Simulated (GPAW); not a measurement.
Entries from a set of simulations; values are calculated unless marked as measured.

### Screening of a field by Cl-SnSn-Cl chair monolayer

The cell holds 4 atoms: 2 Cl and 2 Sn. Its edges and angles: a = 4.920 Å, b = 4.920 Å, c = 19.418 Å, α = 90.0°, β = 90.0°, γ = 120.0°. Vacuum lies along c.

```xyz
4
Lattice="4.9197 0.0000 0.0000 -2.4599 4.2606 0.0000 0.0000 0.0000 19.4178" Properties=species:S:1:pos:R:3
Cl    2.4599    1.4202    7.0000
Sn    2.4599    1.4202    9.3732
Sn    0.0000    2.8404   10.0446
Cl    0.0000    2.8404   12.4178
```

```yaml
method: GPAW, PAW setups; slab in vacuum (and 2 further levels or steps)
program: GPAW 26.7.0
settings_of_one_run: mode pw, cutoff 400 eV, PBE, k mesh (9, 9), fermi-dirac smearing, smearing width 0.05 eV, nbands 200, dipole on, probe 4.8 Å, vac 7 Å
cost: 10 runs, 58 min in all on 1 thread of Arm Neoverse V1, shared host (the runs of this entry)
notes: A level lies at the Fermi level, so the layer came out without a gap at this level of theory, however far the next level lies. The layer’s cell and atoms come from the relaxation; spin-orbit coupling and temperature are left out.
work_function_both_faces: 6.39 eV
dipole_along_the_normal: 2.2e-4 e Å, near the numerical noise
induced_dipole_per_field: 0.644 e Å per V/Å
out_of_plane_polarisability_per_area_alpha_eps_0_a: 5.56 Å
```

The field induces 0.644 e Å per V/Å, a polarisable thickness α/(ε0 A) of 5.56 Å beside 5.42 Å between the outermost nuclei. A perfect conductor would give the distance between its two image planes; a dielectric of thickness t gives t(1 - 1/ε). The induced dipole is linear in the field over this range.

[Logs are printed without paths, hosts, clocks, repeated set-up lines and the standing remarks that a program may print on its own settings, such as how far it seeks lower states.]

[Hosts, paths, dates, database ids (printed as entryN), source tags and the programs' standing remarks are cut or masked in the printed files.]
